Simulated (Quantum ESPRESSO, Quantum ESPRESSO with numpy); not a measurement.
# BeCdO2 (invented, CuAu-ordered zincblende type): |S| of electrons against n = N_ionised, fitted and tested on a withheld row

System: BeCdO2 (invented, CuAu-ordered zincblende type), 1 Be, 1 Cd and 2 O in the cell, space group P-4m2. Cell as run: a = 3.015, b = 3.015, c = 4.870 Å, angles 90.0, 90.0, 90.0°, 4 atoms. From the study “BeCdO2 (invented, CuAu-ordered zincblende type): polar coupling, polarons and model mobilities”.

Method: DFT PBE, scalar-relativistic, plane waves, GBRV ultrasoft pseudopotentials (Quantum ESPRESSO 7.5). Settings shared by all rows: cutoff 45 Ry, fixed occupations. The continuum model cannot tell whether a carrier traps itself on a few atoms, as holes do in many halides and oxides. Two models stand side by side: the polaron model dresses the carrier and counts polar modes alone, while the relaxation-time model keeps the bare mass and adds acoustic and impurity scattering, so their mobilities need not agree. Hellwarth's formula also reads low where kT is well under the phonon energy, by about 3kT/2ħω. These are closed-form models on parabolic, isotropic bands, good for trends.

Parabolic valleys; elastic rates added, polar scattering with in-scattering (Rode's ladder).

The table, with one value held back:

```csv
n = N_ionised (cm⁻³),|S| of electrons (μV/K)
1.000e15,852
1.000e16,?
1.000e17,464
1.000e18,275
1.000e19,102
1.000e20,29
```

**Question.** Choose a law, fit it, and give the withheld |S| of electrons (n = N_ionised = 1.000e16 cm⁻³).

**Law.** For a non-degenerate semiconductor the Seebeck coefficient moves by (k/e) ln 10 = 198 μV/K for each decade of carriers, a straight line in log10 n. Only rows with |S| over 200 μV/K (a picked bound, near the onset of degeneracy) and past any maximum of |S| are used. In symbols, S = c0 + c1 log10 n, with |S| of electrons in μV/K.

**Fit.** Least squares on 3 rows: the means are 16.6667 for log10 n and 530.333 for the value; the sums about the means are Sxx = 4.66667 and Sxy = -898.667. So c1 = Sxy/Sxx = -192.57 and c0 = 530.333 − c1 × 16.6667 = 3739.86.

```csv
n = N_ionised (cm⁻³),log10 n,computed,fit,computed − fit
1.000e15,15,852,851.3,0.7
1.000e17,17,464,466.2,-2.2
1.000e18,18,275,273.6,1.4
```

The slope is -193 μV/K a decade, 97 % of the non-degenerate 198.

**Prediction.** At n = N_ionised = 1.000e16 cm⁻³, log10 n = 16, so the law predicts 658.7 μV/K. The computed value is 655 μV/K, 3.7 below the prediction (0.6 % of it). The row lies between fitted rows, so this is an interpolation.

Measured cost of this study's runs, whether or not they are used above (PBE, BeCdO2, 4 atoms, cutoff 45 Ry), on shared hosts:

| program | run | k-mesh | dense mesh | hardware | runs | wall time |
| --- | --- | --- | --- | --- | --- | --- |
| Quantum ESPRESSO's pw.x | SCF | 6×6×4 | – | 4 MPI ranks of Arm Neoverse V2 | 1 | 5.1 s |
| Quantum ESPRESSO's pw.x | cell relaxation | 8×8×6 | – | 4 MPI ranks of Arm Neoverse V2 | 1 | 85 s |
| Quantum ESPRESSO's pw.x | SCF | 8×8×6 | – | 4 MPI ranks of Arm Neoverse V2 | 1 | 8.2 s |
| Quantum ESPRESSO's pw.x | states at fixed density | 18×18×10 | 18×18×10 | 4 MPI ranks of Arm Neoverse V2 | 1 | 31 s |
| Quantum ESPRESSO's pw.x | bands at fixed density | – | – | 4 MPI ranks of Arm Neoverse V2 | 10 | 1.4 to 16 s each |
| Quantum ESPRESSO's pw.x | relaxation of atoms | 6×6×4 | – | 4 MPI ranks of Arm Neoverse V2 | 6 | 11 to 17 s each |
| Quantum ESPRESSO's ph.x | phonons by linear response | 8×8×6 | – | 4 MPI ranks of Arm Neoverse V2 | 1 | 5 min |
| Quantum ESPRESSO's dynmat.x | zone-centre modes, IR and Raman | 8×8×6 | – | 1 thread of Arm Neoverse V2 | 3 | 0.46 to 0.47 s each |

Each time is that of one step. Some steps read the files of earlier runs, which need not all be listed here.

[Launcher and loader lines and one remark on files are left out of these logs.]

[Logs are printed without paths, hosts, clocks, repeated set-up lines and the standing remarks that a program may print on its own settings, such as how far it seeks lower states.]

[Hosts, paths, dates, database ids (printed as entryN), source tags and the programs' standing remarks are cut or masked in the printed files.]
